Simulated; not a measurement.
## Bi2Te3 quintuple layer bilayer (AB) in a perpendicular field

What dipole does a perpendicular field induce in the Bi2Te3 quintuple layer bilayer (AB), and does the gap follow? A positive field points along +c.

Calculated with an electronic-structure code; plane-wave DFT, PBEsol-D3(BJ), built-in PAW, in the first sound run; inputs show where later runs differ.

Report form: the programs' logs are mostly left out.

### Step 1. Set-up

The cell holds 10 atoms: 6 Te and 4 Bi. Its edges and angles: a = 4.440 Å, b = 4.440 Å, c = 66.400 Å, α = 90.0°, β = 90.0°, γ = 120.0°. Regions: layer 1: Bi2Te3 quintuple layer, 5 atoms (3 Te and 2 Bi); layer 2: Bi2Te3 quintuple layer, 5 atoms (3 Te and 2 Bi). Vacuum lies along c.

### Step 2. Relaxing the slab

The starting cell is a guess, so the in-plane lattice and the atoms are relaxed first, with the slab cut off from its images along the normal.

Input file input.yaml:

```yaml
crystal:
  lattice:
    - [4.44, 0.0, 0.0]
    - [-2.22, 3.8451527928, 0.0]
    - [0.0, 0.0, 66.4000000026]
  atoms:
    - { symbol: Te, position: [0.3333333333, 0.6666666667, 0.3667168675] }
    - { symbol: Bi, position: [0.6666666667, 0.3333333333, 0.391566265] }
    - { symbol: Te, position: [0.0, 0.0, 0.420933735] }
    - { symbol: Bi, position: [0.3333333333, 0.6666666667, 0.4503012048] }
    - { symbol: Te, position: [0.6666666667, 0.3333333333, 0.4751506024] }
    - { symbol: Te, position: [0.0, 0.0, 0.5248493976] }
    - { symbol: Bi, position: [0.3333333333, 0.6666666667, 0.5496987952] }
    - { symbol: Te, position: [0.6666666667, 0.3333333333, 0.579066265] }
    - { symbol: Bi, position: [0.0, 0.0, 0.608433735] }
    - { symbol: Te, position: [0.3333333333, 0.6666666667, 0.6332831325] }
  periodic: [true, true, false]
kpoints:
  mp_grid: { grid: [12, 12, 1] }
hamiltonian:
  xc: pbesol
  dispersion: d3bj
scf:
  occupations: { method: fermi_dirac, width: 0.05 }
  convergence: { dr2_threshold: 1.0e-09 }
relax:
  f_tol: 0.004
  max_steps: 90
  cell: {}
output:
  write_potential: true
  write_density: true
  volumetric_format: npy
```

Started as:

```sh
dft run input.yaml --threads 4 --pin off --max-ram 12288MiB --backend cpu --events-out ev --progress --plain --runs-dir out
```

Run time: 6 min. Hardware: 4 threads of AMD EPYC 7R13 (Zen 3), shared host; peak memory 3.4 GiB.

Step by step:

```tsv
step	energy less that of the first step (eV)	largest force component (eV/Å)	volume (Å³)
1	0.0000	0.2812	1133.61
2	-0.2622	0.2005	1085.00
3	-0.3626	0.1949	1046.40
4	-0.3785	0.0714	1053.19
5	-0.3805	0.0264	1058.46
6	-0.3807	0.0012	1060.39
7*	-0.3769	0.0012	1060.39
```

Relaxation steps marked * repeat the geometry before them on a plane-wave basis chosen anew for their cell, so energy and pressure can jump there.

Forces are held to the 12 operations that the run works with; a distortion that breaks them can't arise in this run.

```tsv
cell as run	before	after	change
a (Å)	4.440	4.294	-3.3 %
b (Å)	4.440	4.294	-3.3 %
```

The atoms that moved most (Å, along periodic axes as changes of fractional coordinates times the final cell, across vacuum about the mean position):

```tsv
atom	dx	dy	dz	length
Te5	0.000	0.000	0.428	0.428
Te6	0.000	0.000	-0.428	0.428
Bi4	0.000	0.000	0.334	0.334
Bi7	0.000	0.000	-0.334	0.334
Te8	0.000	0.000	-0.276	0.276
Te3	0.000	0.000	0.276	0.276
Bi9	0.000	0.000	-0.209	0.209
Bi2	0.000	0.000	0.209	0.209
```

The relaxed structure:

```cif
data_structure
_symmetry_space_group_name_H-M 'P 1'
_symmetry_Int_Tables_number 1
_cell_length_a 4.2942
_cell_length_b 4.2942
_cell_length_c 66.4000
_cell_angle_alpha 90.000
_cell_angle_beta 90.000
_cell_angle_gamma 120.000
_cell_volume 1060.39
loop_
_atom_site_label
_atom_site_type_symbol
_atom_site_fract_x
_atom_site_fract_y
_atom_site_fract_z
_atom_site_occupancy
Te1 Te 0.33333 0.66667 0.36869 1
Bi2 Bi 0.66667 0.33333 0.39472 1
Te3 Te 0.00000 0.00000 0.42509 1
Bi4 Bi 0.33333 0.66667 0.45534 1
Te5 Te 0.66667 0.33333 0.48159 1
Te6 Te 0.00000 0.00000 0.51841 1
Bi7 Bi 0.33333 0.66667 0.54466 1
Te8 Te 0.66667 0.33333 0.57491 1
Bi9 Bi 0.00000 0.00000 0.60528 1
Te10 Te 0.33333 0.66667 0.63131 1
```

The lattice constant a goes from 4.440 to 4.294 Å.

### Step 3. Single point, field 0

A sawtooth potential applies the field, turning back in the middle of the vacuum. With the dipole correction the typed value is the field outside the slab. The induced dipole is small, so the SCF threshold is tight.

The cell differs from the one that the last finished run ended in (c 66.400 → 35.438 Å).

Input file input.yaml:

```yaml
crystal:
  lattice:
    - [4.294221232, 0.0, 0.0]
    - [-2.147110616, 3.7189046764, 0.0]
    - [0.0, 0.0, 35.4384574743]
  atoms:
    - { symbol: Te, position: [0.3333333333, 0.6666666667, 0.2539613923] }
    - { symbol: Bi, position: [0.6666666667, 0.3333333333, 0.3027418742] }
    - { symbol: Te, position: [0.0, 0.0, 0.3596399097] }
    - { symbol: Bi, position: [0.3333333333, 0.6666666667, 0.4163141343] }
    - { symbol: Te, position: [0.6666666667, 0.3333333333, 0.4655148541] }
    - { symbol: Te, position: [0.0, 0.0, 0.5344851459] }
    - { symbol: Bi, position: [0.3333333333, 0.6666666667, 0.5836858657] }
    - { symbol: Te, position: [0.6666666667, 0.3333333333, 0.6403600903] }
    - { symbol: Bi, position: [0.0, 0.0, 0.6972581258] }
    - { symbol: Te, position: [0.3333333333, 0.6666666667, 0.7460386077] }
kpoints:
  mp_grid: { grid: [12, 12, 1] }
  band_path:
    path: [[0, 0, 0], [0.5, 0, 0], [0.33333333, 0.33333333, 0], [0, 0, 0]]
    npoints: 16
hamiltonian:
  xc: pbesol
  dispersion: d3bj
scf:
  occupations: { method: fermi_dirac, width: 0.02585 }
  convergence: { dr2_threshold: 1.0e-10 }
efield:
  axis: 3
  dipole_correction: true
  ramp_position: 0.97
  ramp_width: 0.06
  amplitude: 0
output:
  dos: { projected: true, e_range: [-6, 5] }
  bader: true
  write_potential: true
  write_density: true
  volumetric_format: npy
  elf: true
```

The job ended after 2.4 min (4 threads; peak memory 2.7 GiB; 9.3 min of CPU time).

This step gave:

```yaml
dipole_along_the_normal: -1.89e-6 e·Å
gap_along_the_path: 0.5367 eV
smallest_direct_gap_along_the_path: 0.5691 eV
ionisation_energy_upper_face: 4.926 eV
electron_affinity_upper_face: 4.389 eV
gap_the_smaller_of_path_and_mesh: 0.5367 eV
```

Running mean over a fixed 2.5 Å (it still follows the layers) of the planar mean; the ramp of the sawtooth is left out. Electron's electrostatic potential energy less the Fermi level against z:

z (Å), electron's electrostatic potential energy less the Fermi level (eV) and a bar from the least value:
```
        4       4.67 ##############################
        5       4.67 ##############################
        6       4.63 ##############################
        7       3.88 ############################
        8       2.08 #######################
        9      -1.11 ##############
       10      -5.35 ##
       11      -6.04 
       12      -2.97 #########
       13      -1.43 #############
       14      -5.08 ###
       15      -6.16 
       16      -3.55 #######
       17      -0.25 ################
       18       0.09 #################
       19      -1.59 #############
       20      -5.52 ##
       21      -6.01 
       22      -2.80 #########
       23      -1.53 #############
       24      -5.21 ###
       25      -6.10 
       26      -3.24 ########
       27       0.91 ####################
       28       2.97 #########################
       29       4.51 ##############################
       30       4.66 ##############################
       31       4.67 ##############################
       32       4.67 ##############################
```

The density of states has structure finer than the step of the table below, so its rows give means over 0.25 eV, whole bins alone (the curve runs from -6 to 2.27 eV). Peaks (eV: height): -1.730: 14.2, -0.980: 15.9, -0.870: 16.9, 1.140: 14.7, 1.200: 18.4, 1.720: 13.8, 2.110: 17.0.

The density of states by energy, zero at the Fermi level of the run, which the smearing sets inside the gap; means over each step:

```tsv
energy (eV)	density of states (states/eV a cell)
-5.75	0.310
-5.50	1.87
-5.25	3.61
-5.00	3.74
-4.75	3.70
-4.50	5.91
-4.25	7.15
-4.00	6.91
-3.75	7.86
-3.50	9.30
-3.25	9.17
-3.00	8.40
-2.75	7.82
-2.50	7.98
-2.25	8.66
-2.00	5.32
-1.75	7.92
-1.50	9.14
-1.25	7.40
-1.00	10.5
-0.75	8.63
-0.50	1.87
-0.25	0.0491
0.00	0
0.25	0.0310
0.50	0.453
0.75	4.21
1.00	10.5
1.25	10.7
1.50	5.59
1.75	7.37
2.00	8.67
```

Projected DOS per atom over height of the atomic layer and energy from the Fermi level. Layers: Te Bi Te Bi Te Te Bi Te Bi Te from below.

Ten even steps from '0' (0.00 states/eV) to '9' (1.59 states/eV), each cell a mean:
```
4724444274
3613333163
5718448175
5719449175
0101001010
0000000000
0000000000
2021331202
8191881918
7191661917
8172552718
6252442526
7333553337
6434554346
6544664456
5555665555
3453553543
3453553543
1232222321
1232222321
0112112110
0000000000
```
Columns: height of the atomic layer (Å) from 9 to 26.4 (not evenly spaced); rows upwards: energy from the Fermi level (eV) from -5.96 to 2.23.

Electronic bands along the path, in eV, zero at the Fermi level of the run, which the smearing sets inside the gap:

```tsv
point	band 75	band 76	band 77	band 78	band 79	band 80	band 81	band 82
Γ	-1.16	-0.99	-0.99	-0.28	0.28	0.66	0.66	0.66
halfway	-1.26	-1.03	-0.96	-0.56	0.68	1.16	1.22	1.47
M	-1.56	-1.47	-1.15	-0.95	0.63	1.01	1.16	1.20
halfway	-1.46	-1.38	-1.00	-0.87	1.00	1.02	1.39	1.71
K	-1.65	-1.11	-1.11	-0.89	1.12	1.12	1.51	2.06
halfway	-1.22	-0.92	-0.89	-0.66	0.93	1.14	1.30	1.45
Γ	-1.16	-0.99	-0.99	-0.28	0.28	0.66	0.66	0.66
```

Valence density in the ca plane at fractional y = 0.667, with atoms of Te and Bi within 0.2 Å of it. It is the smooth field of the valence electrons, not physical close to the nuclei.

Ten steps, logarithmic in the rise over the least value, from '0' (0 e/Å³) to '9' (14 e/Å³), each cell a mean:
```
00000000000000000001111122112222111111122211
00000000000000000000011122222222110001122221
00000000000000000000111122212222111111122211
00000000000000000011221111111111111111111111
00000000000000000123332111000111123333211100
00000000000000001246753210000001135665311000
00000000000000002379984210000001247887421000
00000000000000002379984210000001247887421000
00000000000000001357763210000001135776321000
00000000000000001233332211000111123443211100
00000000000000000112221111111111111221111111
```
Columns run along c (16.0 Å, from fractional 0.05 to 0.50 of the cell), rows up along a (4.3 Å). Atoms in or near the plane, at fractional coordinates: Te at (0.25, 0.33), Bi at (0.42, 0.33).

ELF in the ca plane at fractional y = 0.667, with atoms of Te and Bi within 0.2 Å of it. It is the smooth field of the valence electrons, not physical close to the nuclei.

Values, 6 rows by 16 columns, each cell a mean:
```
0.00 0.00 0.00 0.00 0.00 0.03 0.14 0.23 0.28 0.32 0.53 0.61 0.22 0.26 0.58 0.46
0.00 0.00 0.00 0.00 0.01 0.08 0.29 0.36 0.30 0.29 0.50 0.58 0.23 0.28 0.56 0.43
0.00 0.00 0.00 0.00 0.07 0.46 0.68 0.53 0.47 0.15 0.24 0.29 0.37 0.39 0.35 0.21
0.00 0.00 0.00 0.01 0.14 0.66 0.52 0.13 0.49 0.12 0.04 0.19 0.33 0.27 0.25 0.05
0.00 0.00 0.00 0.01 0.13 0.63 0.57 0.22 0.50 0.12 0.07 0.20 0.36 0.31 0.25 0.06
0.00 0.00 0.00 0.00 0.04 0.36 0.65 0.58 0.42 0.18 0.33 0.38 0.33 0.36 0.42 0.28
```
Columns run along c (16.0 Å, from fractional 0.05 to 0.50 of the cell), rows up along a (4.3 Å). Atoms in or near the plane, at fractional coordinates: Te at (0.25, 0.33), Bi at (0.42, 0.33).

Electrostatic potential energy in the ca plane at fractional y = 0.667, with atoms of Te and Bi within 0.2 Å of it. With pseudopotentials it is smooth inside the atoms' cores, unlike the true potential.

Ten even steps from '0' (-32 eV) to '9' (8 eV), each cell a mean:
```
99999999999999999999998877888888899999988889
99999999999999999999998877888878899999987889
99999999999999999999998877888888899999988889
99999999999999999998888888899989998888888899
99999999999999999875568899999999986446789999
99999999999999999646745899999999861001589999
99999999999999998579994799999999730000278999
99999999999999998579994799999999730000278999
99999999999999999647855899999999851000589999
99999999999999999864457899999999876335789999
99999999999999999998888888899999988888888999
```
Columns run along c (16.0 Å, from fractional 0.05 to 0.50 of the cell; values clipped at the 3rd and 97th percentile), rows up along a (4.3 Å). Atoms in or near the plane, at fractional coordinates: Te at (0.25, 0.33), Bi at (0.42, 0.33).

The gap is 0.54 eV, with the valence edge 4.93 eV and the conduction edge 4.39 eV under the upper vacuum level. Spin-orbit coupling, left out in this run, matters for the bands of elements this heavy.

### Step 4. Atoms held, field 0.03 V/Å

input.yaml: that of step 3 with these lines changed.

```diff
@@ -32,6 +32,4 @@
   ramp_width: 0.06
-  amplitude: 0
+  amplitude: 0.03
 output:
-  dos: { projected: true, e_range: [-6, 5] }
-  bader: true
   write_potential: true
@@ -39,2 +37 @@
   volumetric_format: npy
-  elf: true
```

It took 2.2 min on 4 threads; peak memory 2.4 GiB.

The dipole is 0.0519 e·Å, and the gap 0.537 eV.

### Step 5. Single point, field -0.03 V/Å

input.yaml: that of step 4 with these lines changed.

```diff
@@ -32,3 +32,3 @@
   ramp_width: 0.06
-  amplitude: 0.03
+  amplitude: -0.03
 output:
```

Wall time 2.2 min (4 threads); peak memory 2.3 GiB.

The dipole is -0.0519 e·Å, and the gap 0.537 eV.

### Step 6. Single point, field 0.15 V/Å

input.yaml: that of step 5 with these lines changed.

```diff
@@ -32,3 +32,3 @@
   ramp_width: 0.06
-  amplitude: -0.03
+  amplitude: 0.15
 output:
```

The job ended after 2.3 min (4 threads; peak memory 2.3 GiB; 8.8 min of CPU time).

The dipole is 0.260 e·Å, and the gap 0.536 eV.

### Step 7. Atoms held, field 0.25 V/Å

input.yaml: that of step 6 with these lines changed.

```diff
@@ -32,3 +32,3 @@
   ramp_width: 0.06
-  amplitude: 0.15
+  amplitude: 0.25
 output:
```

Elapsed: 2.2 min, on 4 threads; peak memory 2.4 GiB.

The dipole is 0.433 e·Å, and the gap 0.535 eV.

### Step 8. Atoms held, field -0.25 V/Å

input.yaml: that of step 7 with these lines changed.

```diff
@@ -32,4 +32,6 @@
   ramp_width: 0.06
-  amplitude: 0.25
+  amplitude: -0.25
 output:
+  dos: { projected: true, e_range: [-6, 5] }
+  bader: true
   write_potential: true
@@ -37 +39,2 @@
   volumetric_format: npy
+  elf: true
```

Run time: 2.4 min. Hardware: 4 threads; peak memory 2.7 GiB; 9.6 min of CPU time.

The dipole is -0.433 e·Å, and the gap 0.535 eV.

### Step 9. Response, atoms held

This step: plane-wave DFT, PBEsol-D3(BJ), built-in PAW; response to a field along the normal, atoms held.

The dipoles give the slope, and the difference of two potentials shows where the field is screened.

This step gave:

```
equivalent conductor thickness p/(ε₀AE) : 19.61 Å
distance between the outer atoms        : 17.44 Å
```

The dipole of the cell by applied field:

```tsv
applied field (V/Å)	dipole of the cell (e·Å)
-0.250	-0.433
-0.030	-0.0519
0.000	-1.9e-6
0.030	0.0519
0.150	0.260
0.250	0.433
```

Local field over the applied field, running mean. From the potentials at -0.03 and 0.03 V/Å; running mean over 2.5 Å. Table of local field over applied field by z:

```tsv
z (Å)	local field over applied field
5	0.993
6	0.950
7	0.756
8	0.415
9	0.113
10	0.0157
11	0.0177
12	0.0236
13	0.0188
14	0.0204
15	0.0112
16	0.0139
17	0.0516
18	0.0629
19	0.0286
20	0.00804
21	0.0174
22	0.0200
23	0.0204
24	0.0230
25	0.0129
26	0.0453
27	0.266
28	0.614
29	0.891
30	0.983
31	0.998
```

Electrons, planar mean, per unit field. Table of induced electron density by z:

```tsv
z (Å)	induced electron density (e/Å³ per V/Å)
5	3.0e-5
6	2.4e-4
7	0.00151
8	0.00313
9	8.1e-4
10	-1.7e-5
11	-1.3e-4
12	2.0e-4
13	-1.7e-4
14	-4.9e-5
15	3.6e-4
16	-1.3e-4
17	-4.7e-4
18	3.2e-4
19	3.8e-4
20	-8.9e-5
21	-8.7e-5
22	1.8e-4
23	-1.9e-4
24	-9.9e-5
25	5.6e-4
26	-4.1e-4
27	-0.00171
28	-0.00267
29	-5.7e-4
30	-7.7e-5
31	-8.7e-6
```

The smaller of the gaps on the path and on the k-mesh, counted as 0 under 0.03 eV. Gap against applied field:

```tsv
applied field (V/Å)	gap (eV)
-0.250	0.535
-0.030	0.537
0.000	0.537
0.030	0.537
0.150	0.536
0.250	0.535
```

By hand: between -0.03 and 0.03 V/Å the dipole changes by 0.1038 e·Å, a slope of 1.731 e·Å²/V. A perfect conductor of thickness t has p = ε₀AEt, so t = 180.95 × 1.731 / 15.970 = 19.61 Å (e/ε₀ = 180.95 V·Å, A in Å²).

The induced dipole is that of a conductor 19.61 Å thick.

(Part 1 of 2 ends here.)

[Logs are printed without paths, hosts, clocks, repeated set-up lines and the standing remarks that a program may print on its own settings, such as how far it seeks lower states.]

[Hosts, paths, dates, database ids (printed as entryN), source tags and the programs' standing remarks are cut or masked in the printed files.]

[Maps of the electrostatic potential energy from the program leave out the sawtooth potential of an applied field or a dipole correction, so their vacuum need not be flat; planar profiles and work functions include it.]
